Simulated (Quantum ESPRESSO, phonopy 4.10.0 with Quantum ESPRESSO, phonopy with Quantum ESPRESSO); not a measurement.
## C, 2 layers: zone-centre modes from displaced atoms

Is this structure of C, 2 layers stable at the zone centre?

Main program and level: Quantum ESPRESSO 7.5; DFT PBEsol+D3(BJ), plane waves, GBRV ultrasoft pseudopotentials (first level).

### Step 1. The structure

The cell holds 4 atoms: 4 C. Cell: a = 2.460 Å, b = 2.460 Å, c = 18.350 Å, α = 90.0°, β = 90.0°, γ = 120.0°. Vacuum lies along c.

Structure file:

```
CELL_PARAMETERS angstrom
1.23000 -2.13042 0.00000
1.23000 2.13042 0.00000
0.00000 0.00000 18.35000
ATOMIC_POSITIONS crystal
C 0.00000 0.00000 0.40872
C 0.33333 0.66667 0.40872
C 0.00000 0.00000 0.59128
C 0.66667 0.33333 0.59128
```

### Step 2. The level's own cell, Quantum ESPRESSO PBEsol+D3(BJ)

A level has its own equilibrium cell, which is sought here; levels that aren't relaxed below take the first one's cell. Plane waves with GBRV ultrasoft potentials: the basis doesn't move with the atoms and converges with the cutoff.

The input, relax.py:

```python
import os
import numpy as np
from ase.io import read, write
from ase.calculators.espresso import Espresso, EspressoProfile
from ase.constraints import FixSymmetry
from ase.optimize import BFGS
from ase.filters import FrechetCellFilter

def calculator(label):
    return Espresso(profile=EspressoProfile(command='mpirun -n 8 pw.x -nk 8', pseudo_dir=os.path.abspath('pseudo')), directory=label,
                    pseudopotentials={'C': 'C.upf'}, kpts=(15, 15, 1),
                    input_data=dict(ecutwfc=61.0, ecutrho=366.0, occupations='smearing', smearing='fd', degauss=0.00735, conv_thr=1e-10,
                                    mixing_beta=0.7, electron_maxstep=200, tprnfor=True, tstress=True, vdw_corr='dft-d3', dftd3_version=4))

atoms = read('POSCAR')
atoms.set_constraint(FixSymmetry(atoms, symprec=1e-3))
atoms.calc = calculator('relax')
opt = BFGS(FrechetCellFilter(atoms, mask=[1, 1, 0, 0, 0, 1]), trajectory='relax.traj')
if not opt.run(fmax=0.002, steps=80):
    raise RuntimeError('relaxation not converged')
print('cell', atoms.cell.cellpar().round(4), 'volume per atom', round(atoms.get_volume() / len(atoms), 4))
```

The input, POSCAR:

```
C 
 1.0000000000000000
     1.2300000000000000   -2.1304224933097191    0.0000000000000000
     1.2300000000000000    2.1304224933097191    0.0000000000000000
     0.0000000000000000    0.0000000000000000   18.3500000000000014
 C  
   4
Direct
 -0.0000000000000000  0.0000000000000000  0.4087193460490463
  0.3333333333333333  0.6666666666666666  0.4087193460490463
 -0.0000000000000000  0.0000000000000000  0.5912806539509536
  0.6666666666666667  0.3333333333333334  0.5912806539509536
```

Started as:

```
> python relax.py
```

What it wrote:

```text
[clock times left out]
Step          Energy          fmax
BFGS:    0     -624.812491        0.033509
BFGS:    1     -624.812523        0.025049
BFGS:    2     -624.812549        0.005440
BFGS:    3     -624.812548        0.003847
BFGS:    4     -624.812548        0.001750
cell [  2.4588   2.4588  18.35    90.      90.     120.    ] volume per atom 24.0193
```

The job ended after 32 s (8 MPI ranks of Arm Neoverse V2, shared host; 4.1 min of CPU time).

Little changed from the start: no atom moved by 0.005 Å and no cell edge by 0.1 %.

Worked out from the results:

| Item | Value |
| --- | --- |
| area per atom | 1.309 Å² |

The cutoff is raised for this step, since the stress converges more slowly than the forces and a low one would shrink the cell.

### Step 3. Forces on displaced atoms, Quantum ESPRESSO PBEsol+D3(BJ) (own cell)

At the zone centre all cells move alike, so single atoms of the unit cell are moved, by 0.02 Å along the few directions that symmetry leaves unlike.

The input, forces.py:

```python
import os
import numpy as np
from ase.io import read, write
from ase.calculators.espresso import Espresso, EspressoProfile
from glob import glob

def calculator(label):
    return Espresso(profile=EspressoProfile(command='mpirun -n 8 pw.x -nk 8', pseudo_dir=os.path.abspath('pseudo')), directory=label,
                    pseudopotentials={'C': 'C.upf'}, kpts=(15, 15, 1),
                    input_data=dict(ecutwfc=45.0, ecutrho=270.0, occupations='smearing', smearing='fd', degauss=0.00735, conv_thr=1e-10,
                                    mixing_beta=0.7, electron_maxstep=200, tprnfor=True, tstress=False, vdw_corr='dft-d3', dftd3_version=4))

forces = []
for name in sorted(glob('POSCAR-*')):
    atoms = read(name, format='vasp')
    atoms.calc = calculator(name.replace('POSCAR', 'disp'))
    forces.append(atoms.get_forces())
    print(name, 'energy', round(atoms.get_potential_energy(), 6), 'eV  largest force', round(float(abs(forces[-1]).max()), 5), 'eV/A', flush=True)
np.save('forces.npy', np.array(forces))
```

The input, POSCAR:

```
C 
 1.0000000000000000
     1.2294105934864099   -2.1294016112818692    0.0000000000000000
     1.2294105934864099    2.1294016112818692    0.0000000000000000
     0.0000000000000000    0.0000000000000000   18.3499999999999979
 C  
   4
Direct
 -0.0000000000000000  0.0000000000000000  0.4087444000000000
  0.3333333333333333  0.6666666666666666  0.4087129000000000
 -0.0000000000000000  0.0000000000000000  0.5912556000000000
  0.6666666666666666  0.3333333333333333  0.5912871000000000
```

The input, displace.py:

```python
import phonopy
from phonopy.interface.calculator import read_crystal_structure, write_supercells_with_displacements

cell, info = read_crystal_structure('POSCAR', interface_mode='vasp')
ph = phonopy.Phonopy(cell, supercell_matrix=[1, 1, 1], primitive_matrix='P')
ph.generate_displacements(distance=0.02, is_diagonal=False)
write_supercells_with_displacements('vasp', ph.supercell, ph.supercells_with_displacements)
ph.save('phonopy_disp.yaml')
print(len(ph.supercells_with_displacements), 'displaced supercells of', len(ph.supercell), 'atoms')
```

Started as:

```
> python displace.py
> python forces.py
```

What it wrote:

```text
POSCAR-001 energy -624.794418 eV  largest force 0.96179 eV/A
POSCAR-002 energy -624.801995 eV  largest force 0.33832 eV/A
POSCAR-003 energy -624.801923 eV  largest force 0.3414 eV/A
POSCAR-004 energy -624.794419 eV  largest force 0.93434 eV/A
POSCAR-005 energy -624.801971 eV  largest force 0.33947 eV/A
POSCAR-006 energy -624.801924 eV  largest force 0.34186 eV/A
```

The job ended after 27 s (8 MPI ranks).

The largest force components lie between 0.34 and 0.96 eV/Å. The forces are taken at 45 Ry, well under the cutoff of the relaxation, so they carry a larger basis error.

### Step 4. Force constants by phonopy, Quantum ESPRESSO PBEsol+D3(BJ) (own cell)

Forces over shifts give the constants, symmetry fills in the rest, and the drift of the forces is removed so that the acoustic modes vanish at Γ.

The input, phonons.py:

```python
import numpy as np
import phonopy

ph = phonopy.load('phonopy_disp.yaml', produce_fc=False, is_nac=False)
f = np.load('forces.npy')
ph.forces = f - f.mean(axis=1, keepdims=True)
ph.produce_force_constants()
ph.symmetrize_force_constants()
ph.run_qpoints([[0, 0, 0]])
print('THz', np.round(ph.qpoints.frequencies[0], 3))
ph.set_irreps([0, 0, 0], degeneracy_tolerance=0.05)
ph.show_irreps()
```

Started as:

```
> python phonons.py
```

What it wrote:

```text
THz [-0.     0.     0.     0.813  0.813  2.432 26.218 26.284 47.172 47.172
 47.217 47.217]

-------------------------------
  Irreducible representations
-------------------------------
q-point: [0. 0. 0.]
Point group: -3m
Point group at q-point: -3m

Original rotation matrices:

     1         2         3         4         5         6
 --------  --------  --------  --------  --------  --------
  1  0  0  -1  0  0   0 -1  0   0  1  0  -1  1  0   1 -1  0
  0  1  0   0 -1  0   1 -1  0  -1  1  0  -1  0  0   1  0  0
  0  0  1   0  0 -1   0  0  1   0  0 -1   0  0  1   0  0 -1

     7         8         9        10        11        12
 --------  --------  --------  --------  --------  --------
  0  1  0   0 -1  0   1 -1  0  -1  1  0  -1  0  0   1  0  0
  1  0  0  -1  0  0   0 -1  0   0  1  0  -1  1  0   1 -1  0
  0  0 -1   0  0  1   0  0 -1   0  0  1   0  0 -1   0  0  1

Transformation matrix:

 1.000 -0.000  0.000
-0.000  1.000  0.000
 0.000  0.000  1.000

Rotation matrices after transformation matrix:

     E         i        C3        S6        C3        S6
 --------  --------  --------  --------  --------  --------
  1  0  0  -1  0  0   0 -1  0   0  1  0  -1  1  0   1 -1  0
  0  1  0   0 -1  0   1 -1  0  -1  1  0  -1  0  0   1  0  0
  0  0  1   0  0 -1   0  0  1   0  0 -1   0  0  1   0  0 -1

    C2'       sgd       C2'       sgd       C2'       sgd
 --------  --------  --------  --------  --------  --------
  0  1  0   0 -1  0   1 -1  0  -1  1  0  -1  0  0   1  0  0
  1  0  0  -1  0  0   0 -1  0   0  1  0  -1  1  0   1 -1  0
  0  0 -1   0  0  1   0  0 -1   0  0  1   0  0 -1   0  0  1

Character table:

  1 (   0.000): Not found. Try adjusting tolerance value in IRREPS.
    ( 3,   0.0) ( 3, 180.0) ( 0,   0.0) ( 0,   0.0) ( 0,   0.0) ( 0,   0.0)
    ( 1, 180.0) ( 1,   0.0) ( 1, 180.0) ( 1,   0.0) ( 1, 180.0) ( 1,   0.0)

  4 (   0.813): Eg
    ( 2,   0.0) ( 2,   0.0) ( 1, 180.0) ( 1, 180.0) ( 1, 180.0) ( 1, 180.0)
    ( 0,   0.0) ( 0,   0.0) ( 0,   0.0) ( 0,   0.0) ( 0,   0.0) ( 0,   0.0)

  6 (   2.432): A1g
    ( 1,   0.0) ( 1,   0.0) ( 1,   0.0) ( 1,   0.0) ( 1,   0.0) ( 1,   0.0)
    ( 1,   0.0) ( 1,   0.0) ( 1,   0.0) ( 1,   0.0) ( 1,   0.0) ( 1,   0.0)

  7 (  26.218): A1g
    ( 1,   0.0) ( 1,   0.0) ( 1,   0.0) ( 1,   0.0) ( 1,   0.0) ( 1,   0.0)
    ( 1,   0.0) ( 1,   0.0) ( 1,   0.0) ( 1,   0.0) ( 1,   0.0) ( 1,   0.0)

  8 (  26.284): A2u
    ( 1,   0.0) ( 1, 180.0) ( 1,   0.0) ( 1, 180.0) ( 1,   0.0) ( 1, 180.0)
    ( 1, 180.0) ( 1,   0.0) ( 1, 180.0) ( 1,   0.0) ( 1, 180.0) ( 1,   0.0)

  9 (  47.172): Not found. Try adjusting tolerance value in IRREPS.
    ( 4,   0.0) ( 0,   0.0) ( 2, 180.0) ( 0,   0.0) ( 2, 180.0) ( 0,   0.0)
    ( 0,   0.0) ( 0,   0.0) ( 0,   0.0) ( 0,   0.0) ( 0,   0.0) ( 0,   0.0)
```

Worked out from the results:

* highest optical zone-centre mode (no LO-TO term): 1575 cm⁻¹
* lowest optical zone-centre mode: 27.12 cm⁻¹

No LO-TO term; unit eigenvectors of the mass-weighted matrix. Modes at Γ:

```
mode  frequency (cm⁻¹)
   1               0.0
   2               0.0
   3               0.0
   4              27.1
   5              27.1
   6              81.1
   7             874.5
   8             876.8
   9            1573.5
  10            1573.5
  11            1575.0
  12            1575.0
```

Displacements in mode 5 (27.1 cm⁻¹), the largest set to 1:
```
C1  -1.00 -0.08  0.00
C2  -1.00 -0.08  0.00
C3   1.00  0.08  0.00
C4   1.00  0.08  0.00
```

Displacements in mode 10 (1573.5 cm⁻¹), the largest set to 1:
```
C1   1.00  0.00  0.00
C2  -1.00  0.00  0.00
C3  -1.00  0.00  0.00
C4   1.00  0.00  0.00
```

The lowest optical mode at Γ lies at 27 cm⁻¹. The 3 lowest optical modes, in which whole layers slide or breathe, lie at 27 and 81 cm⁻¹.

### Step 5. Relaxing the cell, Quantum ESPRESSO PBEsol+D2

A level has its own equilibrium cell, which is sought here; levels that aren't relaxed below take the first one's cell. Plane waves with GBRV ultrasoft potentials: the basis doesn't move with the atoms and converges with the cutoff.

The potential files stay those of the level before.

This step: DFT PBEsol+D2, plane waves, GBRV ultrasoft pseudopotentials (Quantum ESPRESSO 7.5).

relax.py: that of step 2 with these lines changed.

```diff
@@ -12,3 +12,3 @@
                     input_data=dict(ecutwfc=61.0, ecutrho=366.0, occupations='smearing', smearing='fd', degauss=0.00735, conv_thr=1e-10,
-                                    mixing_beta=0.7, electron_maxstep=200, tprnfor=True, tstress=True, vdw_corr='dft-d3', dftd3_version=4))
+                                    mixing_beta=0.7, electron_maxstep=200, tprnfor=True, tstress=True, vdw_corr='grimme-d2'))
```

POSCAR is that of step 3.

Started as:

```
> python relax.py
```

What it wrote:

```text
[banners, grids, parts of the stress and lines that vanish by symmetry left out]
[clock times left out]
Step          Energy          fmax
BFGS:    0     -624.861652        0.052026
BFGS:    1     -624.861821        0.051799
BFGS:    2     -624.865516        0.186795
BFGS:    3     -624.866864        0.220079
[...]
BFGS:    7     -624.880098        0.006079
BFGS:    8     -624.880114        0.001032
cell [  2.4571   2.4571  18.35    90.      90.     120.    ] volume per atom 23.9855
```

It took 51 s on 8 MPI ranks; 6.6 min of CPU time.

The steps of the relaxation:

```
step  energy less that of the first step (eV)  largest force (eV/Å)  volume (Å³)
   1                                   0.0000                0.0520        96.08
   2                                  -0.0002                0.0518        96.06
   3                                  -0.0039                0.0520        95.47
   4                                  -0.0052                0.0495        95.37
   5                                  -0.0122                0.0092        95.06
   6                                  -0.0157                0.0102        95.37
   7                                  -0.0184                0.0078        95.93
   8                                  -0.0184                0.0038        95.96
   9                                  -0.0185                0.0010        95.94
```

```
cell as run  before  after  change
      a (Å)   2.459  2.457  -0.1 %
      b (Å)   2.459  2.457  -0.1 %
```

The atoms that moved most (Å, along periodic axes as changes of fractional coordinates times the final cell, across vacuum about the mean position):

```
atom     dx     dy      dz  length
  C3  0.000  0.000  -0.138   0.138
  C1  0.000  0.000   0.138   0.138
  C2  0.000  0.000   0.138   0.138
  C4  0.000  0.000  -0.138   0.138
```

The relaxed structure:

```
CELL_PARAMETERS angstrom
1.22854 -2.12790 0.00000
1.22854 2.12790 0.00000
0.00000 0.00000 18.35000
ATOMIC_POSITIONS crystal
C 0.00000 0.00000 0.41627
C 0.33333 0.66667 0.41622
C 0.00000 0.00000 0.58373
C 0.66667 0.33333 0.58378
```

Worked out from the results:

* area per atom: 1.307 Å²

The cutoff is raised for this step, since the stress converges more slowly than the forces and a low one would shrink the cell.

### Step 6. Forces on displaced atoms, Quantum ESPRESSO PBEsol+D2 (own cell)

forces.py: that of step 3 with these lines changed.

```diff
@@ -10,3 +10,3 @@
                     input_data=dict(ecutwfc=45.0, ecutrho=270.0, occupations='smearing', smearing='fd', degauss=0.00735, conv_thr=1e-10,
-                                    mixing_beta=0.7, electron_maxstep=200, tprnfor=True, tstress=False, vdw_corr='dft-d3', dftd3_version=4))
+                                    mixing_beta=0.7, electron_maxstep=200, tprnfor=True, tstress=False, vdw_corr='grimme-d2'))
```

The input, POSCAR:

```
C 
 1.0000000000000000
     1.2285442864469502   -2.1279011234745706    0.0000000000000000
     1.2285442864469502    2.1279011234745706    0.0000000000000000
     0.0000000000000000    0.0000000000000000   18.3499999999999979
 C  
   4
Direct
 -0.0000000000000000  0.0000000000000000  0.4162661000000000
  0.3333333333333333  0.6666666666666666  0.4162169000000000
 -0.0000000000000000  0.0000000000000000  0.5837339000000000
  0.6666666666666667  0.3333333333333334  0.5837831000000000
```

displace.py is that of step 3.

Started as:

```
> python displace.py
> python forces.py
```

What it wrote:

```text
POSCAR-001 energy -624.861839 eV  largest force 0.97986 eV/A
POSCAR-002 energy -624.869571 eV  largest force 0.34063 eV/A
POSCAR-003 energy -624.869605 eV  largest force 0.33892 eV/A
POSCAR-004 energy -624.861836 eV  largest force 0.9515 eV/A
POSCAR-005 energy -624.869604 eV  largest force 0.33939 eV/A
POSCAR-006 energy -624.869556 eV  largest force 0.34165 eV/A
```

It took 27 s on 8 MPI ranks; 3.4 min of CPU time.

The largest force components lie between 0.34 and 0.98 eV/Å. The forces are taken at 45 Ry, well under the cutoff of the relaxation, so they carry a larger basis error.

[end of part 1 of 2]

[Host names and launcher messages were left out of these logs when they were recorded.]

[Logs are printed without paths, hosts, clocks, repeated set-up lines and the standing remarks that a program may print on its own settings, such as how far it seeks lower states.]

[Hosts, paths, dates, database ids (printed as entryN), source tags and the programs' standing remarks are cut or masked in the printed files.]
